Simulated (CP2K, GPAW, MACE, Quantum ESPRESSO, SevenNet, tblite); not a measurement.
# GPAW runs on random packing of As25S75 (at. %) (71 atoms)

How do the settings of GPAW change the result for random packing of As25S75 (at. %) (71 atoms)? A plane-wave run serves as the yardstick.

Calculated with GPAW 26.7.0; the method is named at each step.

### Step 1. The structure

The cell holds 71 atoms: 18 As and 53 S. Its edges and angles: a = 12.434 Å, b = 12.434 Å, c = 12.434 Å, α = 90.0°, β = 90.0°, γ = 90.0°. 71 atoms (18 As, 53 S) packed at random in a cube at 2.63 g/cm³ and pushed apart as soft spheres; a start for melting by ab initio MD, not an equilibrated structure. Then every atom was moved at random, 0.03 Å r.m.s. a Cartesian component.

The yardstick, on the same geometry:

```
method                 : Kohn-Sham DFT, PBE, SSSP efficiency 1.3.0 pseudopotentials, plane waves (Quantum ESPRESSO 7.5); sssp-pbe-1.3.0-efficiency, cutoffs 45/360 Ry, Γ point
r.m.s. force component : 0.7864 eV/Å
longest force          : 2.733 eV/Å
pressure               : -7.619 GPa
time                   : 6.3 min on 4 MPI ranks of Arm Neoverse V2, shared host
CPU time               : 25 min
```

### Step 2. PBE, LCAO dzp, h 0.2 Å

Method: Kohn-Sham DFT, PBE, PAW, atomic orbitals (dzp).

run.py reads:

```python
import numpy as np
from ase.io import read
from gpaw import GPAW, FermiDirac

atoms = read("structure.xyz")
atoms.calc = GPAW(
    mode="lcao",
    basis="dzp",
    h=0.2,
    xc="PBE",
    kpts={"size": (1, 1, 1), "gamma": True},
    occupations=FermiDirac(0.05),
    maxiter=200,
    symmetry={"point_group": False},
    txt="gpaw.txt",
)
energy = atoms.get_potential_energy(force_consistent=True)
forces = atoms.get_forces()
print(f"energy {energy:.6f} eV")
print("forces (eV/A)")
for i, (a, f) in enumerate(zip(atoms, forces)):
    print(f"{i:4d} {a.symbol:2s} {f[0]:10.5f} {f[1]:10.5f} {f[2]:10.5f}")
print(f"Fermi level {atoms.calc.get_fermi_level():.4f} eV")
for k in range(len(atoms.calc.get_ibz_k_points())):
    for s in range(atoms.calc.get_number_of_spins()):
        e = atoms.calc.get_eigenvalues(kpt=k, spin=s)
        n = np.searchsorted(e, atoms.calc.get_fermi_level())
        print(f"k {k} spin {s} levels about the Fermi level:", np.round(e[max(n - 6, 0):n], 4).tolist(), "|", np.round(e[n:n + 6], 4).tolist())
```

structure.xyz reads:

```xyz
71
Lattice="12.43350 0.00000 0.00000 0.00000 12.43350 0.00000 0.00000 0.00000 12.43350" Properties=species:S:1:pos:R:3 pbc="T T T"
As 7.26328 0.02661 3.67447
As 7.29200 6.16975 2.92573
As 11.93815 10.71333 10.27194
As 10.31819 4.47693 4.09472
As 4.84795 3.63792 5.20703
As 12.19801 1.00438 10.06430
As 10.61224 1.48854 6.83233
As 10.19510 7.91977 10.29730
As 12.06584 8.66379 12.37544
As 0.26657 8.35394 8.07133
As 10.08891 3.63804 8.10987
As 11.78746 4.52629 1.89549
As 9.67898 11.65578 3.39397
As 3.88945 9.03704 6.56253
As 1.11628 2.77628 1.77339
As 9.99529 0.59768 0.70995
As 1.34705 4.85367 4.98596
As 9.31493 10.37302 10.12236
S 1.28065 7.39097 5.10159
S 9.70708 2.88395 0.48491
S 10.78345 2.17561 2.72629
S 4.12432 5.95105 12.28442
S 1.63289 11.80337 3.75778
S 1.55008 11.05512 12.27497
S 4.26718 10.96361 0.31917
S 0.95551 3.02171 10.62617
S 6.08297 11.89936 9.42198
S 8.12902 5.82124 7.81533
S 7.79680 5.37438 0.53141
S 8.33840 1.80970 9.33967
S 11.20942 6.61761 6.14091
S 10.53665 9.70410 4.88027
S 6.26238 9.59294 11.41731
S 1.96288 3.65259 7.57262
S 3.82330 3.32061 9.70310
S 4.93983 3.62325 12.35604
S 8.00879 11.67307 0.16077
S 7.77019 1.50943 5.71904
S 3.45589 9.55452 9.60712
S 4.81127 8.23334 2.53320
S 4.98248 5.53216 3.56431
S 3.43413 11.72218 7.50623
S 5.09798 6.40276 9.48912
S 6.12263 9.05420 8.58421
S 6.68487 1.21985 11.01596
S 12.25558 1.28935 0.14995
S 5.33434 6.76494 6.17647
S 9.91659 8.17266 7.85835
S 9.31704 7.33962 1.68660
S 3.94217 2.77105 2.66761
S 8.40380 0.03444 7.56280
S 11.68239 5.50991 11.52051
S 9.76428 9.99778 0.68919
S 0.41752 1.87410 5.42026
S 6.70066 3.26355 1.80845
S 11.20955 7.56317 3.59639
[... 11 atom lines left out ...]
S 4.68556 12.21281 5.05074
S 7.71722 4.16485 9.36504
S 2.04767 7.85176 2.64784
S 5.52532 3.55312 8.03316
```

The run is started by

```
OMP_NUM_THREADS=1 python run.py > output.txt
```

The program printed:

```text
energy -221.051965 eV
forces (eV/A)
   0 As   -1.11065    0.59719    1.51254
   1 As    0.18048   -0.28636   -1.17909
   2 As    0.22031   -1.15516    0.09440
   3 As    0.43078    0.00388   -0.16861
   4 As   -0.31366    0.39034   -1.55184
   5 As    0.70111    0.71856   -0.54647
   6 As    0.54882    0.48830   -0.43418
   7 As   -0.14347    0.62644   -0.42222
   8 As    0.68920    0.29459   -0.99101
   9 As   -0.86090    0.87861   -0.31790
  10 As   -0.06231   -0.23149    0.16238
  11 As   -0.25111    0.49756    0.08611
  12 As    1.69945   -0.86359    0.92056
  13 As    1.28987   -1.42194    0.95369
  14 As   -0.05432   -0.56553    0.38742
  15 As   -0.25632    0.07351    0.38355
  16 As   -0.39873    0.12870    0.37816
  17 As    0.56069   -0.50583    0.39418
  18 S     0.75015   -0.48651   -1.84347
  19 S    -0.40770    0.59721    0.28909
  20 S     0.31689    0.36153    0.50881
  21 S     1.11020   -1.04869   -0.69075
  22 S    -0.81234    0.21960    0.64559
  23 S    -0.17600   -0.60570    0.13961
[...]
63 S    -0.55522   -0.23245    0.07293
  64 S     0.38712   -0.72681   -0.47192
  65 S     0.91786   -0.55727   -0.38413
  66 S     0.03313    0.33449   -1.00333
  67 S     0.24058    0.16255   -0.48286
  68 S     0.36249    1.27767   -1.53113
  69 S     1.37715    0.00522    1.51923
  70 S    -1.13167   -0.45612    1.26747
Fermi level 2.7708 eV
k 0 spin 0 levels about the Fermi level: [2.6047, 2.6513, 2.6795, 2.6958, 2.7508, 2.7644] | [2.7882, 2.7947, 2.8216, 2.865, 2.8774, 2.953]
```

gpaw.txt:

```text
Input parameters:
  mode=LCAO(),
  basis={'default': 'dzp'},
  h=0.2,
  kpts=MonkhorstPack(size=(1, 1, 1), gamma=True),
  maxiter=200,
  occupations=Occupations(name='fermi-dirac', width=0.05, fixmagmom=False),
  symmetry=Symmetry(point_group=False),
  xc=XC(name='PBE')
Unit cell  # Å
| periodic |         x |         y |         z |   lengths |    angles |
|----------|-----------|-----------|-----------|-----------|-----------|
|      yes | 12.433500 |  0.000000 |  0.000000 | 12.433500 | 90.000000 |
|      yes |  0.000000 | 12.433500 |  0.000000 | 12.433500 | 90.000000 |
|      yes |  0.000000 |  0.000000 | 12.433500 | 12.433500 | 90.000000 |
Number of symmetries: 1
Symmetry operations  # r_c * U_cc + t_c -> r_c
|   | kind |            matrix            |
|---|------|------------------------------|
| 0 |  E   |  1, 0, 0,  0, 1, 0,  0, 0, 1 |
BZ-sampling:
  Number of BZ points: 1
  Number of IBZ points: 1
  Monkhorst-Pack size: [1, 1, 1]
  Monkhorst-Pack shift: [0, 0, 0]
[... lines left out ...]
  Fermi-Dirac:
[... lines left out ...]
    Stencil: 6*3+1=19 point O(h^6) finite-difference Laplacian
xc functional:
  name: PBE with 2 nearest neighbor stencil
interpolation: tri-quintic # 5. degree polynomial
convergence criteria:
- Maximum [total energy] change in last 3 cyles: 0.0005 eV / valence electron
- Maximum integral of absolute [dens]ity change: 0.0001 electrons / valence electron
- Maximum integral of absolute [eigenst]ate change: 4e-08 eV^2 / valence electron
maximum number of iterations: 200
SCF iterations
|iter     |      energy | eigst |  dens |
|---------|-------------|-------|-------|
|iter:   1| -233.689362 |      c|       |
|iter:   2| -227.254939 |      c| -0.99 |
|iter:   3| -226.267345 |      c| -1.10 |
|iter:   4| -225.037836 |      c| -1.16 |
[...]
|iter:   8| -220.956842 |      c| -1.60 |
|iter:   9| -220.868340 |      c| -1.87 |
|iter:  10| -220.819941c|      c| -2.00 |
|iter:  11| -220.825984c|      c| -2.10 |
|iter:  12| -220.784187c|      c| -2.13 |
[...]
|iter:  25| -220.754341c|      c| -3.96 |
|iter:  26| -220.754240c|      c| -3.89 |
|iter:  27| -220.754367c|      c| -4.04c|
Converged in 27 steps
Energy contributions relative to reference atoms: (reference = -1682507.379373)
Energy contributions:
  Kinetic:         -17.006608
  Coulomb:         -47.644434
  Zero:              2.037713
  External:          0.000000
  Xc:             -157.843439
  Entropy:          -0.595197
  Spinorbit:         0.000000
  ----------------------------
  Free energy:    -221.051965
  Extrapolated:   -220.754367
dipole moment: (59.574075, -46.755470, 17.841485)  # |e|*Ang
Fermi level: 2.771
Eigenvalues  # (at kpt = [0.000, 0.000, 0.000])
| band index |      eig [eV] | occ [0-2] |
|------------|---------------|-----------|
|          0 |       -12.374 |     2.000 |
|        ... |               |           |
|        196 |         2.550 |     1.976 |
|        197 |         2.593 |     1.944 |
[...]
|        211 |         3.015 |     0.015 |
|        ... |               |           |
|        248 |         4.345 |     0.000 |
Gap: 0.024 eV
Transition (v -> c):
  (s=0, k=0, n=203, [0.00, 0.00, 0.00]) -> (s=0, k=0, n=204, [0.00, 0.00, 0.00])
No difference between direct/indirect transitions
```

Banners, paths, timers and routine set-up lines are dropped from the logs unmarked, and long logs keep their key lines alone; longer cuts are marked.

Against the reference:

- r.m.s. force component: 0.7339 eV/Å
- r.m.s. difference of force components: 111.1 meV/Å
- longest difference of force vectors: 350.3 meV/Å
- force difference over r.m.s. force: 14.12 %
- slope of forces against the reference's: 0.9255
- correlation of force components: 0.9917

Length of the force difference by element (eV/Å):

```tsv
element	atoms	mean	most
As	18	0.16	0.28
S	53	0.18	0.35
```

Local excerpt of 9 atoms (numbers count through the whole input) about S29, which bears the longest force; x, y, z are measured from there.

```tsv
atom	x	y	z	distance (Å)	bonds	Fx	Fy	Fz (eV/Å)
S29	0.00	0.00	0.00	0.00	1	-0.46	0.40	2.52
As2	-0.50	0.80	2.39	2.57	3	0.18	-0.29	-1.18
S55	-1.10	-2.11	1.28	2.70	0	-0.12	0.10	0.22
S49	1.52	1.97	1.16	2.74	1	0.54	-0.11	0.43
S20	1.91	-2.49	-0.05	3.14	1	-0.41	0.60	0.29
S36	-2.86	-1.75	-0.61	3.41	0	-0.67	0.73	-0.72
S22	-3.67	0.58	-0.68	3.78	0	1.11	-1.05	-0.69
S69	-0.08	-1.21	-3.60	3.80	1	0.36	1.28	-1.53
S67	-0.15	-1.80	3.49	3.93	0	0.03	0.33	-1.00
```

Atoms are counted from 1 here, from 0 in the log.

Forces lie 14 % from the reference's.

### Step 3. LDA, LCAO dzp, h 0.2 Å

Method: Kohn-Sham DFT, LDA, PAW, atomic orbitals (dzp).

Edit run.py of step 2 so:

```diff
@@ -9,3 +9,3 @@
     h=0.2,
-    xc="PBE",
+    xc="LDA",
     kpts={"size": (1, 1, 1), "gamma": True},
```

structure.xyz is that of step 2.

The program printed:

```text
energy -260.224507 eV
forces (eV/A)
   0 As   -0.98945    0.66201    1.58550
   1 As    0.10742   -0.44798   -1.25741
   2 As    0.15561   -1.12353    0.18476
   3 As    0.45070   -0.02055   -0.30063
   4 As   -0.25774    0.41911   -1.53139
   5 As    0.82094    0.69919   -0.43066
   6 As    0.44539    0.59003   -0.38640
   7 As   -0.04563    0.77790   -0.48478
   8 As    0.56301    0.35032   -1.02598
   9 As   -0.91002    0.82678   -0.36161
  10 As   -0.18796   -0.35982    0.14720
  11 As   -0.29349    0.28407    0.11456
[...]
66 S    -0.00464    0.32881   -1.02992
  67 S     0.18943    0.23750   -0.41785
  68 S     0.31204    1.10709   -1.67013
  69 S     1.36022   -0.00993    1.59553
  70 S    -1.14371   -0.41897    1.28193
Fermi level 2.5277 eV
k 0 spin 0 levels about the Fermi level: [2.3648, 2.4087, 2.4343, 2.4552, 2.5069, 2.522] | [2.5419, 2.5506, 2.5822, 2.6207, 2.6359, 2.7084]
```

gpaw.txt:

```text
Input parameters:
  mode=LCAO(),
  basis={'default': 'dzp'},
  h=0.2,
  kpts=MonkhorstPack(size=(1, 1, 1), gamma=True),
  maxiter=200,
  occupations=Occupations(name='fermi-dirac', width=0.05, fixmagmom=False),
  symmetry=Symmetry(point_group=False),
  xc=XC(name='LDA')
Unit cell  # Å
[... lines left out ...]
  Fermi-Dirac:
[... lines left out ...]
convergence criteria:
- Maximum [total energy] change in last 3 cyles: 0.0005 eV / valence electron
[... lines left out ...]
Converged in 27 steps
[... lines left out ...]
  Free energy:    -260.224507
[... lines left out ...]
Fermi level: 2.528
[... lines left out ...]
|          0 |       -12.574 |     2.000 |
|        ... |               |           |
|        196 |         2.308 |     1.975 |
|        197 |         2.349 |     1.945 |
[...]
|        211 |         2.772 |     0.015 |
|        ... |               |           |
|        248 |         4.083 |     0.000 |
Gap: 0.020 eV
Transition (v -> c):
  (s=0, k=0, n=203, [0.00, 0.00, 0.00]) -> (s=0, k=0, n=204, [0.00, 0.00, 0.00])
No difference between direct/indirect transitions
```

Numbers from this run, and their distance from the reference:

| Item | Value |
| --- | --- |
| r.m.s. force component | 0.7441 eV/Å |
| r.m.s. difference of force components | 97.09 meV/Å |
| longest difference of force vectors | 364.3 meV/Å |
| force difference over r.m.s. force | 12.35 % |
| slope of forces against the reference's | 0.9401 |
| correlation of force components | 0.9935 |

Against the first run (14 %), the force difference from the reference is 12 %; another functional landing nearer a PBE reference means that errors partly cancel.

### Step 4. PBE, LCAO szp(dzp), h 0.2 Å

Method: Kohn-Sham DFT, PBE, PAW, atomic orbitals (szp(dzp)).

Edit run.py of step 3 so:

```diff
@@ -7,5 +7,5 @@
     mode="lcao",
-    basis="dzp",
+    basis="szp(dzp)",
     h=0.2,
-    xc="LDA",
+    xc="PBE",
     kpts={"size": (1, 1, 1), "gamma": True},
```

structure.xyz is that of step 3.

The program printed:

```text
energy -212.105935 eV
forces (eV/A)
   0 As   -1.48137    0.61439    1.39472
   1 As    0.30666   -0.08386   -1.01541
   2 As    0.45428   -1.19600    0.07690
   3 As    0.32230    0.09176    0.18161
   4 As   -0.32762    0.20596   -1.34058
   5 As    0.28841    0.48535   -0.84142
   6 As    0.70297    0.20869   -0.64748
   7 As   -0.05336    0.19274   -0.10792
   8 As    0.82929    0.18856   -0.84131
   9 As   -0.69962    0.90896   -0.29820
  10 As    0.03656    0.05957    0.24360
  11 As   -0.34087    1.10049   -0.15102
  12 As    1.72151   -0.78459    0.96014
  13 As    1.18369   -1.39823    0.89151
  14 As    0.50591   -0.76997    0.54841
  15 As   -0.35090   -0.43764    0.41855
  16 As   -0.42642   -0.26206    0.28325
  17 As    0.21631   -0.25393    0.34278
  18 S     0.75633   -0.16501   -1.76403
  19 S    -0.49403    1.10069    0.27030
  20 S     0.24834    0.25604    0.63856
  21 S     1.07284   -0.79634   -0.70442
  22 S    -0.86068    0.25931    0.76188
  23 S    -0.16118   -0.60458    0.15658
[...]
63 S    -0.63225   -0.13128    0.13722
  64 S     0.37604   -0.68422   -0.59773
  65 S     0.65724   -0.35298   -0.13739
  66 S     0.08956    0.25328   -0.76227
  67 S     0.17001    0.22209   -0.48931
  68 S     0.15519    1.25602   -1.13249
  69 S     1.44986    0.06117    1.42580
  70 S    -0.95368   -0.42430    1.04240
Fermi level 2.9283 eV
k 0 spin 0 levels about the Fermi level: [2.7578, 2.8057, 2.8404, 2.8498, 2.9025, 2.9235] | [2.9437, 2.9553, 2.9833, 3.0243, 3.0343, 3.1175]
```

gpaw.txt:

```text
Input parameters:
  mode=LCAO(),
  basis={'default': 'szp(dzp)'},
  h=0.2,
  kpts=MonkhorstPack(size=(1, 1, 1), gamma=True),
  maxiter=200,
  occupations=Occupations(name='fermi-dirac', width=0.05, fixmagmom=False),
  symmetry=Symmetry(point_group=False),
  xc=XC(name='PBE')
Unit cell  # Å
| periodic |         x |         y |         z |   lengths |    angles |
[... lines left out ...]
  Fermi-Dirac:
[... lines left out ...]
convergence criteria:
- Maximum [total energy] change in last 3 cyles: 0.0005 eV / valence electron
[... lines left out ...]
Converged in 27 steps
[... lines left out ...]
  Free energy:    -212.105935
  Extrapolated:   -211.812051
dipole moment: (59.659124, -46.921323, 17.677161)  # |e|*Ang
Fermi level: 2.928
Eigenvalues  # (at kpt = [0.000, 0.000, 0.000])
| band index |      eig [eV] | occ [0-2] |
|------------|---------------|-----------|
|          0 |       -12.275 |     2.000 |
|        ... |               |           |
|        196 |         2.703 |     1.978 |
|        197 |         2.751 |     1.944 |
[...]
|        211 |         3.178 |     0.013 |
|        ... |               |           |
|        248 |         4.512 |     0.000 |
Gap: 0.020 eV
Transition (v -> c):
  (s=0, k=0, n=203, [0.00, 0.00, 0.00]) -> (s=0, k=0, n=204, [0.00, 0.00, 0.00])
No difference between direct/indirect transitions
```

Against the reference:

```yaml
r_m_s_force_component: 0.6964 eV/Å
r_m_s_difference_of_force_components: 282.5 meV/Å
longest_difference_of_force_vectors: 929 meV/Å
force_difference_over_r_m_s_force: 35.93 %
slope_of_forces_against_the_reference_s: 0.8275
correlation_of_force_components: 0.9345
```

This is a coarse setting, run to see what it loses.

Against the first run (14 %), the force difference from the reference is 36 %, with 639 basis functions against 923: the smaller basis costs accuracy.

### Step 5. PBE, LCAO sz(dzp), h 0.2 Å

Method: Kohn-Sham DFT, PBE, PAW, atomic orbitals (sz(dzp)).

Edit run.py of step 4 so:

```diff
@@ -7,3 +7,3 @@
     mode="lcao",
-    basis="szp(dzp)",
+    basis="sz(dzp)",
     h=0.2,
```

structure.xyz is that of step 4.

The program printed:

```text
energy -188.172284 eV
forces (eV/A)
   0 As   -1.89620    0.37809    0.94628
   1 As    0.59684    0.50688   -0.44388
   2 As    0.76714   -1.08732   -0.16056
   3 As    0.15591    0.33602    0.74214
   4 As   -0.40588   -0.17488   -0.84283
   5 As   -0.48390   -0.30550   -1.51629
   6 As    1.03404   -0.10402   -0.81859
   7 As   -0.05691   -0.49056    0.68000
   8 As    1.10882    0.00569   -0.63932
   9 As   -0.23621    1.06623   -0.15768
  10 As    0.66813    0.42189    0.19190
  11 As   -0.23877    2.23487   -0.52886
[...]
66 S     0.45371    0.33475    0.11522
  67 S     0.24307    0.10372   -0.79057
  68 S    -0.51715    1.42235    0.51234
  69 S     1.38279    0.17290    0.87876
  70 S    -0.21652   -0.24366    0.24356
Fermi level 3.0289 eV
k 0 spin 0 levels about the Fermi level: [2.8614, 2.9049, 2.9389, 2.9519, 2.9979, 3.0213] | [3.0382, 3.0613, 3.095, 3.1262, 3.1357, 3.2118]
```

gpaw.txt:

```text
Input parameters:
  mode=LCAO(),
  basis={'default': 'sz(dzp)'},
  h=0.2,
  kpts=MonkhorstPack(size=(1, 1, 1), gamma=True),
  maxiter=200,
  occupations=Occupations(name='fermi-dirac', width=0.05, fixmagmom=False),
  symmetry=Symmetry(point_group=False),
  xc=XC(name='PBE')
[... lines left out ...]
  Fermi-Dirac:
[... lines left out ...]
convergence criteria:
- Maximum [total energy] change in last 3 cyles: 0.0005 eV / valence electron
[... lines left out ...]
Converged in 25 steps
[... lines left out ...]
  Free energy:    -188.172284
[... lines left out ...]
Fermi level: 3.029
[... lines left out ...]
|          0 |       -12.552 |     2.000 |
|        ... |               |           |
|        196 |         2.809 |     1.976 |
|        197 |         2.854 |     1.941 |
[...]
|        211 |         3.281 |     0.013 |
|        ... |               |           |
|        248 |         4.606 |     0.000 |
Gap: 0.017 eV
Transition (v -> c):
  (s=0, k=0, n=203, [0.00, 0.00, 0.00]) -> (s=0, k=0, n=204, [0.00, 0.00, 0.00])
No difference between direct/indirect transitions
```

Numbers from this run, and their distance from the reference:

| Property | Result |
| --- | --- |
| r.m.s. force component | 0.7542 eV/Å |
| r.m.s. difference of force components | 812.5 meV/Å |
| longest difference of force vectors | 2652 meV/Å |
| force difference over r.m.s. force | 103.3 % |
| slope of forces against the reference's | 0.4262 |
| correlation of force components | 0.4444 |

This is a coarse setting, run to see what it loses.

Against the first run (14 %), the force difference from the reference is 103 %, with 284 basis functions against 923: the smaller basis costs accuracy.

[end of part 1 of 2]

[Also dropped from logs without a mark: logging warnings of Python, and SIESTA's first energy breakdown and zero terms.]

[Logs are printed without paths, hosts, clocks, repeated set-up lines and the standing remarks that a program may print on its own settings, such as how far it seeks lower states.]

[Hosts, paths, dates, database ids (printed as entryN), source tags and the programs' standing remarks are cut or masked in the printed files.]
